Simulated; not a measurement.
## What SnI2 (model cell, started as fluorite) distorts into

Wanted: the energy along a soft mode of SnI2 (model cell, started as fluorite) and the structure at the end.

Calculated with an electronic-structure code; DFT r2SCAN, scalar-relativistic, plane waves, PAW.

The structure was built from a prototype and need not be the compound's stable phase.

### 1. Starting point

The structure is cubic, space group Fm-3m (No. 225). The conventional cell has a = 7.829 Å, b = 7.829 Å, c = 7.829 Å, α = 90.00°, β = 90.00°, γ = 90.00°. Nearest to Sn lie 8 I at 3.39 Å. I has 4 Sn at 3.39 Å nearest. Farther neighbours and most contacts between anions are not listed.

### 2. The dispersion

The cell comes from relaxations at this level that are not shown. Stability and thermal properties need the whole zone. Linear response on a 2×2×2 q mesh gives force constants as far as a supercell of that size would, and the tensors from the zone-centre run are typed in so that the long-range dipole term is interpolated apart.

The input, input.yaml:

```yaml
crystal:
  lattice:
    - [0.0, 3.9145805793, 3.9145805793]
    - [3.9145805793, 0.0, 3.9145805793]
    - [3.9145805793, 3.9145805793, 0.0]
  atoms:
    - { symbol: Sn, position: [0.0, 0.0, 0.0] }
    - { symbol: I, position: [0.25, 0.25, 0.25] }
    - { symbol: I, position: [0.75, 0.75, 0.75] }
kpoints:
  mp_grid: { grid: [8, 8, 8] }
hamiltonian:
  xc: r2scan
scf:
  occupations: { method: fixed }
output:
  eigenvalues: true
phonons:
  method: dfpt
  qmesh: [2, 2, 2]
  temperatures: { t_max: 1000, t_step: 50 }
  qpath:
    path:
      - [[0.0, 0.0, 0.0], [0.5, 0.0, 0.5], [0.625, 0.25, 0.625]]
      - [[0.375, 0.375, 0.75], [0.0, 0.0, 0.0], [0.5, 0.5, 0.5], [0.5, 0.25, 0.75], [0.5, 0.0, 0.5]]
    npoints: 10
  non_analytic_term:
    high_frequency_dielectric_tensor: [[7.5828, 0.0, 0.0], [0.0, 7.5828, 0.0], [0.0, 0.0, 7.5828]]
    born_effective_charges:
      - { species: Sn, tensor: [[4.5453, 0.0, 0.0], [0.0, 4.5453, 0.0], [0.0, 0.0, 4.5453]] }
      - { species: I, tensor: [[-2.2726, 0.0, 0.0], [0.0, -2.2726, 0.0], [0.0, 0.0, -2.2726]] }
      - { species: I, tensor: [[-2.2726, 0.0, 0.0], [0.0, -2.2726, 0.0], [0.0, 0.0, -2.2726]] }
    source: "zone-centre run at this cell"
```

Started as:

```console
$ dft run input.yaml --threads 4 --pin off --max-ram 7168MiB --backend cpu --events-out ev --progress --plain --runs-dir out
```

Numbers of over 12 decimals in the logs are rounded to 6 here.

What it wrote:

```text
Warning: phonons: the dynamical matrix that this run interpolates holds no multipole term above the dipole-dipole one, and a site of this crystal is no centre of inversion, so its interpolated transverse optical and acoustic branches and sound speeds can stay off near Gamma, and the density of states and the thermodynamics with them. What a run solves at a wave vector of phonons.qpoints, Gamma apart, where the deck admits one, is free of this, and under fd what a larger phonons.supercell samples
Engine: dft, aarch64-unknown-linux-gnu
Pseudopotentials: kind: paw
Pseudopotential: Sn, paw, valence charge 14, recommended cutoff 500 eV (meta_gga), Sn.paw
Pseudopotential: I, paw, valence charge 17, recommended cutoff 500 eV (meta_gga), I.paw
Functional definition: r2SCAN
  parameter k0 = 0.174
  parameter k1 = 0.065
  parameter a1 = 4.9479
  exchange = r2scan_x(k0 = k0, k1 = k1, a1 = a1)
  correlation = r2scan_c
Crystal: 3 atoms, lattice volume = 119.974 Å³
Basis set: ecut = 500 eV, 3071 PW (Γ), exchange–correlation on 225×225×225 points (125 copies of the dense FFT grid, shifted against one another)
Bands: 29, of which v1, the nominal top of the filled ones, is band 24 counted from 1 (23 counted from 0)
Symmetry: 48 space group operations
k-points: 95 of 512 (irreducible under 4 space group operations, time reversal used)
Non-local potential: Sn, projectors of the file, l = 0: 2, l = 1: 2, l = 2: 2, l = 3: 2
Non-local potential: I, projectors of the file, l = 0: 2, l = 1: 2, l = 2: 2, l = 3: 2
PAW form: soft (Blöchl's): semilocal exchange-correlation on the pseudo side does not see the compensation charge
PAW frozen core: Sn, regenerated for the run's functional (the file was generated under x = pbe(κ = 0.804, μ = 0.219515), c = pbe(β = 0.066725))
PAW frozen core: I, regenerated for the run's functional (the file was generated under x = pbe(κ = 0.804, μ = 0.219515), c = pbe(β = 0.066725))
PAW one-centre angular grid: Sn, 590 points (default); XC on 249 of its mesh's 2787 points in the sphere
PAW one-centre angular grid: I, 590 points (default); XC on 160 Gauss nodes
Initial density: superposition of atomic densities (neutral atoms: chi_scale 0, normalization atom), corrected by the library's trained network
Initial wavefunctions: pseudopotential atomic-orbital guess
Functional: x = r2scan, c = r2scan; τ floored in thin density (d = 2e-4 eV/Å³)
SCF iter   1: F=—  HF=-21095.790475 eV  |F-HF|=—  |Δ(HF+E_count)|=         —  Δρ=2.59e-3  dr2=8.80e-3  dr2_τ=1.65e-3  ethr=1.77e-3  ⟨swp⟩=5.1  Hψ=10225  notcnv=0  defer=236
preconditioner: auto → Resta (q_TF=auto, 2.342 Å⁻¹)  ε∞=3.4  [insulator: Δε(μ)=1.773 eV  Ē_g=9.259 eV  n_scr=26 (ndim 8)  ℏωp=14.4 eV  f_vac=0.129  ε∞_Penn≈3.4]
SCF iter   2: F=—  HF=-21095.797141 eV  |F-HF|=—  |Δ(HF+E_count)|=   6.67e-3  Δρ=1.38e-3  dr2=3.10e-3  dr2_τ=3.49e-5  ethr=1.83e-5  ⟨swp⟩=2.5  Hψ=5109  notcnv=0  defer=264
SCF iter   3: F=—  HF=-21095.797406 eV  |F-HF|=—  |Δ(HF+E_count)|=   2.65e-4  Δρ=4.38e-4  dr2=1.79e-4  dr2_τ=1.26e-5  ethr=6.46e-6  ⟨swp⟩=2.9  Hψ=5299  notcnv=0  defer=264
SCF iter   4: F=—  HF=-21095.797337 eV  |F-HF|=—  |Δ(HF+E_count)|=   6.89e-5  Δρ=1.83e-4  dr2=4.28e-5  dr2_τ=6.63e-7  ethr=3.73e-7  ⟨swp⟩=2.0  Hψ=4940  notcnv=0  defer=264
SCF iter   5: F=—  HF=-21095.797365 eV  |F-HF|=—  |Δ(HF+E_count)|=   2.79e-5  Δρ=4.55e-5  dr2=5.44e-6  dr2_τ=1.24e-7  ethr=8.92e-8  ⟨swp⟩=2.0  Hψ=4940  notcnv=0  defer=222
SCF iter   6: F=—  HF=-21095.797367 eV  |F-HF|=—  |Δ(HF+E_count)|=   1.83e-6  Δρ=1.77e-5  dr2=4.11e-7  dr2_τ=9.07e-9  ethr=1.13e-8  ⟨swp⟩=2.0  Hψ=3419  notcnv=0  defer=204
SCF iter   7: F=—  HF=-21095.797392 eV  |F-HF|=—  |Δ(HF+E_count)|=   2.50e-5  Δρ=6.39e-6  dr2=3.79e-8  dr2_τ=1.30e-9  ethr=8.55e-10  ⟨swp⟩=2.0  Hψ=4967  notcnv=0  defer=178
SCF iter   8: F=—  HF=-21095.797392 eV  |F-HF|=—  |Δ(HF+E_count)|=   8.57e-9  Δρ=9.45e-7  dr2=8.64e-10  dr2_τ=3.19e-11  ethr=7.90e-11  ⟨swp⟩=2.0  Hψ=4940  notcnv=0  defer=179
SCF iter   9: F=—  HF=-21095.797392 eV  |F-HF|=—  |Δ(HF+E_count)|=   1.70e-9  Δρ=3.91e-7  dr2=1.32e-10  dr2_τ=2.98e-12  ethr=1.80e-12  ⟨swp⟩=2.0  Hψ=3984  notcnv=0  defer=179
SCF iter  10: F=-21095.797392 eV  HF=-21095.797392 eV  |F-HF|=3.64e-12  |Δ(HF+E_count)|=  1.82e-11  Δρ=3.42e-8  dr2=1.52e-12  dr2_τ=1.62e-14  ethr=1.00e-12  ⟨swp⟩=13.8  Hψ=21017  notcnv=0
SCF 1 converged in 10 iterations: F = -21095.797392 eV  dr2 = 1.52e-12
  greatest PAW one-centre occupation: 0.999 electrons in one spin orbital (limit 2), on the I atom at site 2 (counted from 0), in its partial waves of l = 2
DFPT response loops at Γ: preconditioner auto → Resta (q_TF=auto, 2.342 Å⁻¹)  ε∞=5.8 (no band partly filled); β = 1.00, the filter's whole step (`scf.mixing.beta` (0.50) is not read by the response loops at its default; to damp them type it under 1.00, their step now; it binds the ground state too); Broyden in place of MSR1
NSCF: frozen V_eff on 29 k-points
NSCF: frozen V_eff on 300 k-points
DFPT response loops at q = (0, 0, -0.5) (fractional): mixed as the last ones told, above
NSCF: frozen V_eff on 190 k-points
DFPT response loops at q = (0, -0.5, -0.5) (fractional): mixed as the last ones told, above
SCF converged after 10 iterations
Free energy (F): -21095.797392 eV
Harris-Foulkes:  -21095.797392 eV  (|F-HF|=3.64e-12)
Internal energy: -21095.797392 eV  (E = F + TS)
E sigma→0 (E₀):  -21095.797392 eV
Fermi energy:    5.314861 eV
--- Per-component energies (eV) ---
  E_band       = -946.138602
  E_kinetic    = 560.010066
  E_local      = -5177.042949  (includes V_loc(G=0)·N_el)
  E_nonlocal   = -215.609226
  E_hartree    = 2727.675666
  E_xc         = -616.890847
  E_vxc        = -383.338453  (∫ρ·V_xc dr)
  E_paw        = -13830.086103  (= ΣΔE_a)
  E_vpaw       = -1208.211287  (= ΣTr[D̂ρ^β])
  E_aug_tail   = -0.000056  (compensation charges beyond the density's cutoff)
  E_vtau       = 22.701945  (kinetic-family band-sum trace: ∫τ·v_τ [+ j·A + Jᵃ·Aᵃ] dr)
  E_ewald      = -4544.735370
  E_core_change = 0.881426  (= ΣΔE_core)
  E_smearing   = -0.000000  (= −TS)
  E_closure    = -0.000000  (closes the sum)
  Σ components = -21095.797392   (vs F -21095.797392, Δ=0.00e0)
--- Band table (eV; the first three rows and the last of 95) ---
  k-point 0: bands = [... 20 lower, 2.9053, 3.9834, 3.9834, 3.9834, 7.3355, 7.3355, 7.3355, 11.5080, ... 1 higher]
  k-point 1: bands = [... 20 lower, 2.8858, 3.9244, 3.9244, 4.3767, 7.4195, 7.4674, 7.4674, 11.7608, ... 1 higher]
  k-point 2: bands = [... 20 lower, 2.8511, 3.7717, 3.7717, 4.8687, 7.8365, 7.8365, 7.9050, 12.3945, ... 1 higher]
  k-point 94: bands = [... 20 lower, 3.0162, 4.2197, 5.0943, 5.1618, 8.5562, 8.7356, 8.7356, 11.9649, ... 1 higher]
--- Phonons (Γ-DFPT): 2 representative perturbations + reference, on 95 of 512 k-points (Σ response iterations 16) ---
  k mesh reduced under 4 symmetry operations, with k and −k counted as one. Each operation leaves every solved perturbation unchanged. A smaller set is not considered because the functional reads the kinetic-energy density
  ASR residual: 2.103e-4 → 0.000e0 eV/Å²; symmetrization residual: 2.055e-4 eV/Å²
  ASR residual per site (eV/Å²): 2.10e-4 1.25e-4 1.25e-4
  Γ frequencies (cm⁻¹): -33.81 -33.81 -33.81 0.00 0.00 0.00 88.13 88.13 88.13
--- Phonons (arbitrary-q DFPT): 3 irreducible q on the 2×2×2 mesh ---
  q = [0.0000, 0.0000, 0.0000] (star 1, of the zone-centre solve; hermiticity 2.17e-4, symmetrization 1.32e-10): -33.81 -33.81 -33.81 -0.00 -0.00 0.00 88.13 88.13 88.13
  q = [0.0000, 0.0000, -0.5000] (star 4, 2 solved perturbations on 150 of 512 k-point pairs; hermiticity 5.51e-5, symmetrization 2.31e-11): -47.12 -47.12 43.38 53.37 53.37 73.09 73.09 79.34 81.15
  q = [0.0000, -0.5000, -0.5000] (star 3, 4 solved perturbations in 308 linear systems a pass and spin channel, the states on 95 of 512 k-point pairs; hermiticity 2.21e-5, symmetrization 4.78e-12): -52.31 -52.31 -37.66 11.23 11.23 78.31 78.31 100.15 102.20
  sum rule: each row above includes the acoustic sum rule's correction from the zone centre's row sums; it moved no ω² by more than (0.69 cm⁻¹)²
  mesh force constants: q→R imaginary residual 7.98e-17; ASR residual 2.103e-4 → 0.000e0 eV/Å²; symmetrization residual 1.776e-15 eV/Å²
  interpolated dispersion: 63 rows × 9 modes
  density of states and harmonic sums: on the 14×14×14 q-mesh, interpolated from the force constants of a 2×2×2 supercell (with the dipole–dipole term of supplied tensors)
  largest difference from the sums on the solved wave vectors: F 1.64e-1 eV, S 2.23e-4 and C_V 5.92e-5 eV/K
  zero-point energy: 0.026369 eV/cell   skipped modes (ω ≤ 0): 234, of them read as no rigid motion or as one in doubt: 231 (2.187e0 modes/cell left out, lowest -53.56 cm⁻¹)   left out of the sums: 2.43e-1 of the cell's modes: C_V's classical limit lies that fraction below 3 k_B per atom; for a crystal, a wire or a layer, F and S can be off by more, and a phonons.interpolated_qmesh denser along its periods is the remedy for the sampling
```

Run time: 10 min. Hardware: 4 threads of Arm Neoverse V1, shared host; peak memory 4.6 GiB; 41 min of CPU time.

This step gave:

- gap on the k-mesh: 1.762 eV
- volume per atom: 39.99 Å³
- sum-rule residual before enforcement: 2.10e-4 eV/Å²
- lowest frequency on the path: -53.63 cm⁻¹
- point group: m-3m
- highest frequency on the path or at a solved wavevector: 112.6 cm⁻¹
- highest optical mode at the zone centre (no LO-TO term): 88.13 cm⁻¹
- lowest optical zone-centre mode: -33.81 cm⁻¹
- lowest mode on the q mesh (acoustic modes at Γ apart): -52.31 cm⁻¹

Frequencies (cm⁻¹) solved at each irreducible wavevector; negative means imaginary. Frequencies by wavevector, by row:

| q in reciprocal lattice units | star | mode 1 | mode 2 | mode 3 | mode 4 | mode 5 | mode 6 | mode 7 | mode 8 | mode 9 |
| --- | --- | --- | --- | --- | --- | --- | --- | --- | --- | --- |
| 0 0 0 | 1 | -33.8 | -33.8 | -33.8 | 0 | 0 | 0 | 88.1 | 88.1 | 88.1 |
| 0 0 -0.5 | 4 | -47.1 | -47.1 | 43.4 | 53.4 | 53.4 | 73.1 | 73.1 | 79.3 | 81.2 |
| 0 -0.5 -0.5 | 3 | -52.3 | -52.3 | -37.7 | 11.2 | 11.2 | 78.3 | 78.3 | 100.2 | 102.2 |

Interpolated from a 2×2×2 q mesh, with the LO-TO term (at Γ the limit along the path; where Γ stands inside the path, tables give the limit on arrival). Phonon branches along the path, in cm⁻¹:

```csv
point,branch 1,branch 2,branch 3,branch 4,branch 5,branch 6,branch 7,branch 8,branch 9
Γ,-34,-34,0,0,0,88,88,88,113
halfway,-50,-50,19,19,58,66,84,84,109
X,-52,-52,-38,11,11,78,78,100,102
halfway,-51,-47,-35,18,18,78,79,94,101
U,-48,-30,-28,30,31,76,79,80,97
jump to K,-48,-30,-28,30,31,76,79,80,97
halfway,-44,-36,22,44,54,70,72,85,97
Γ,-34,-34,0,0,0,88,88,88,113
halfway,-40,-40,34,38,38,80,80,81,100
L,-47,-47,43,53,53,73,73,79,81
halfway,-48,-22,32,40,43,66,69,85,90
W,-54,-24,-19,42,42,68,68,90,93
halfway,-53,-37,-33,-2,32,74,82,89,99
X,-52,-52,-38,11,11,78,78,100,102
```

The phonon branches as a text plot (rows in cm⁻¹):

```
    109 |***********              *********
    102 |           *****        *         **                 ***
     95 |           *  * ********            *          ********
     88 |******   **    *       ***********   **    *********
     81 |  *   *****************  **      ***** ******      *****
     75 |   *   *      ******   **           ********        ***
     68 |    ***           * ****                  **********
     61 |      *            ****
     54 |    **              ** *              *****
     47 |       *           *  ***           **  * ***     *
     40 |   *              * **  *          ***** ********* *
     33 |                 ***     **       **         *    * *
     26 |  *     *      **   ***    *     **           *      *
     19 |    *****     *        **  *    **                    *
     12 | * *     *****    *      ****   *              *      **
      5 | **                         *  *                     *
     -2 |*                            **
     -9 |                                                   **
    -16 |                                              *** *
    -22 |         **       **                         *  ***
    -29 |                **  **                      *      **
    -36 |***        ******     *************        *         ***
    -43 |   *           *  *********        ****  **          *
    -50 |    **************                     *****************
         Γ           X  U|K            Γ         L        W     X
```

Symmetry leaves 3 wavevectors to solve. The lowest mode among them, the acoustic zeros apart, lies at q = (0, -0.5, -0.5) and is imaginary, 52.3i cm⁻¹, so the energy falls along it.

### 3. The mode frozen in, largest atomic shift 0 Å

The mode followed lies at q = (0, -0.5, -0.5) with frequency 52.3i cm⁻¹ and is 2-fold degenerate, the softest among the wavevectors solved. At small amplitude the distorted cell has space group no. 59 by a symmetry search on the positions. The undistorted cell that holds it gives the zero of energy on the same k mesh.

System of this step: SnI2 (model cell, started as fluorite). Symmetry: Fm-3m, No. 225, cubic system. Conventional cell: a = 7.829 Å, b = 7.829 Å, c = 7.829 Å, α = 90.00°, β = 90.00°, γ = 90.00°. Nearest to Sn lie 8 I at 3.39 Å. I has 4 Sn at 3.39 Å nearest. Farther neighbours and most contacts between anions are not listed.

The input, input.yaml:

```yaml
crystal:
  lattice:
    - [0.0, -3.9145805793, -3.9145805793]
    - [0.0, 3.9145805793, -3.9145805793]
    - [7.8291611585, 0.0, 0.0]
  atoms:
    - { symbol: Sn, position: [0.0, 0.0, 0.0] }
    - { symbol: Sn, position: [0.5, 0.5, 0.5] }
    - { symbol: I, position: [0.0, 0.5, 0.75] }
    - { symbol: I, position: [0.5, 0.0, 0.25] }
    - { symbol: I, position: [1.0, 0.5, 0.25] }
    - { symbol: I, position: [0.5, 0.0, 0.75] }
kpoints:
  mp_grid: { grid: [4, 4, 4] }
hamiltonian:
  xc: r2scan
scf:
  occupations: { method: gaussian, width: 0.02 }
output:
  forces: true
  stress: true
  eigenvalues: true
```

What it wrote:

```text
[...]
Crystal: 6 atoms, lattice volume = 239.947 Å³
Basis set: ecut = 500 eV, 6097 PW (Γ), exchange–correlation on 180×180×240 points (64 copies of the dense FFT grid, shifted against one another)
Bands: 58, of which v1, the nominal top of the filled ones, is band 48 counted from 1 (47 counted from 0)
Symmetry: 32 space group operations
[...]
k-points: 18 of 64
[...]
k-point 0: bands = [... 44 lower, 3.9840, 4.9573, 4.9573, 5.3160, 7.3356, 7.3356, 7.3356, 7.4349, ... 3 higher]
  k-point 1: bands = [... 44 lower, 4.1843, 4.8319, 4.8319, 4.8573, 7.1651, 7.2770, 7.6499, 7.6499, ... 3 higher]
  k-point 2: bands = [... 44 lower, 4.5307, 4.5307, 4.5307, 4.5307, 7.0762, 7.0762, 8.3915, 8.3915, ... 3 higher]
  k-point 17: bands = [... 44 lower, 5.0954, 5.0954, 5.1629, 5.1629, 8.5560, 8.5560, 8.7354, 8.7354, ... 3 higher]
[key lines of the parts left out:]
SCF converged after 7 iterations
Free energy (F): -42191.591315 eV
Fermi energy:    6.196001 eV
P = ⅓ Tr σ = 0.0045 GPa (0.045 kbar)
```

Run time: 8.9 s. Hardware: 4 threads; peak memory 1.2 GiB; 34 s of CPU time.

This step gave:

| Quantity | Value |
| --- | --- |
| pressure | 0.004549 GPa |
| gap on the k-mesh | 1.760 eV |
| energy from the undistorted cell | 0 meV/atom |

At this level the gap is 1.76 eV on the k-mesh of the self-consistent run, which can miss the band edges.

### 4. The mode frozen in, largest atomic shift 0.45 Å

The atoms are moved along the unstable eigenvector, the largest shift by 0.45 Å, with the cell fixed.

input.yaml, the sections that differ from step 3:

```yaml
crystal:
  lattice:
    - [0.0, -3.9145805793, -3.9145805793]
    - [0.0, 3.9145805793, -3.9145805793]
    - [7.8291611585, 0.0, 0.0]
  atoms:
    - { symbol: Sn, position: [-0.0812853498, 0.0, 0.0] }
    - { symbol: Sn, position: [0.5812853498, 0.5, 0.5] }
    - { symbol: I, position: [-0.0097441, 0.5, 0.75] }
    - { symbol: I, position: [0.5097441, 0.0, 0.25] }
    - { symbol: I, position: [0.9902559, 0.5, 0.25] }
    - { symbol: I, position: [0.5097441, 0.0, 0.75] }
# kpoints, hamiltonian, scf, output: as in step 3
```

What it wrote:

```text
[...]
Crystal: 6 atoms, lattice volume = 239.947 Å³
Basis set: ecut = 500 eV, 6097 PW (Γ), exchange–correlation on 180×180×240 points (64 copies of the dense FFT grid, shifted against one another)
Bands: 58, of which v1, the nominal top of the filled ones, is band 48 counted from 1 (47 counted from 0)
Symmetry: 8 space group operations
[...]
k-points: 27 of 64
[...]
k-point 0: bands = [... 44 lower, 4.1845, 4.9264, 4.9284, 5.1565, 7.0613, 7.6015, 7.7946, 8.0082, ... 3 higher]
  k-point 1: bands = [... 44 lower, 4.2784, 4.7022, 4.7634, 4.8209, 7.4120, 7.6251, 7.7817, 7.9914, ... 3 higher]
  k-point 2: bands = [... 44 lower, 4.4296, 4.4296, 4.5670, 4.5670, 7.5638, 7.5638, 8.2416, 8.2416, ... 3 higher]
  k-point 26: bands = [... 44 lower, 4.9901, 4.9901, 5.0780, 5.0780, 8.3564, 8.3564, 9.1184, 9.1184, ... 3 higher]
[key lines of the parts left out:]
SCF converged after 7 iterations
Free energy (F): -42191.676775 eV
Fermi energy:    6.176142 eV
P = ⅓ Tr σ = 1.5534 GPa (15.534 kbar)
```

Wall time 13 s (4 threads); peak memory 1.3 GiB; 52 s of CPU time.

Numbers from this step:

| Quantity | Value |
| --- | --- |
| pressure | 1.553 GPa |
| gap on the k-mesh | 1.771 eV |
| energy from the undistorted cell | -14.24 meV/atom |

The energy, extrapolated to zero smearing, is -14.24 meV/atom against the undistorted cell.

The run ends at a pressure of 1.55 GPa, with forces up to 0.27 eV/Å.

### 5. Energy along the mode, all amplitudes (two of the runs are shown above)

An imaginary frequency means negative curvature, so the energy should fall and then rise again as anharmonic terms take over.

Numbers from this step:

| Property | Result |
| --- | --- |
| depth at the lowest point sampled | 14.24 meV/atom |
| largest atomic shift at that point | 0.45 Å |

Table of energy from the parent by largest atomic shift:

| largest atomic shift (Å) | energy from the parent (meV/atom) |
| --- | --- |
| 0.000 | 0 |
| 0.040 | -0.33 |
| 0.080 | -1.30 |
| 0.140 | -3.78 |
| 0.220 | -8.33 |
| 0.320 | -13.8 |
| 0.450 | -14.2 |
| 0.600 | 7.75 |

Displacement at unit largest shift by atom:

```
atom  x (Å)   y (Å)   z (Å)   size
 Sn1  0.000   0.707   0.707  1.000
 Sn2  0.000  -0.707  -0.707  1.000
  I3  0.000   0.085   0.085  0.120
  I4  0.000  -0.085  -0.085  0.120
  I5  0.000   0.085   0.085  0.120
  I6  0.000  -0.085  -0.085  0.120
```

The lowest of the steps tried is at 0.45 Å, 14.2 meV/atom below the parent; the bottom of the well need not coincide with a step.

[end of part 1 of 2]

[Logs are printed without paths, hosts, clocks, repeated set-up lines and the standing remarks that a program may print on its own settings, such as how far it seeks lower states.]

[Hosts, paths, dates, database ids (printed as entryN), source tags and the programs' standing remarks are cut or masked in the printed files.]
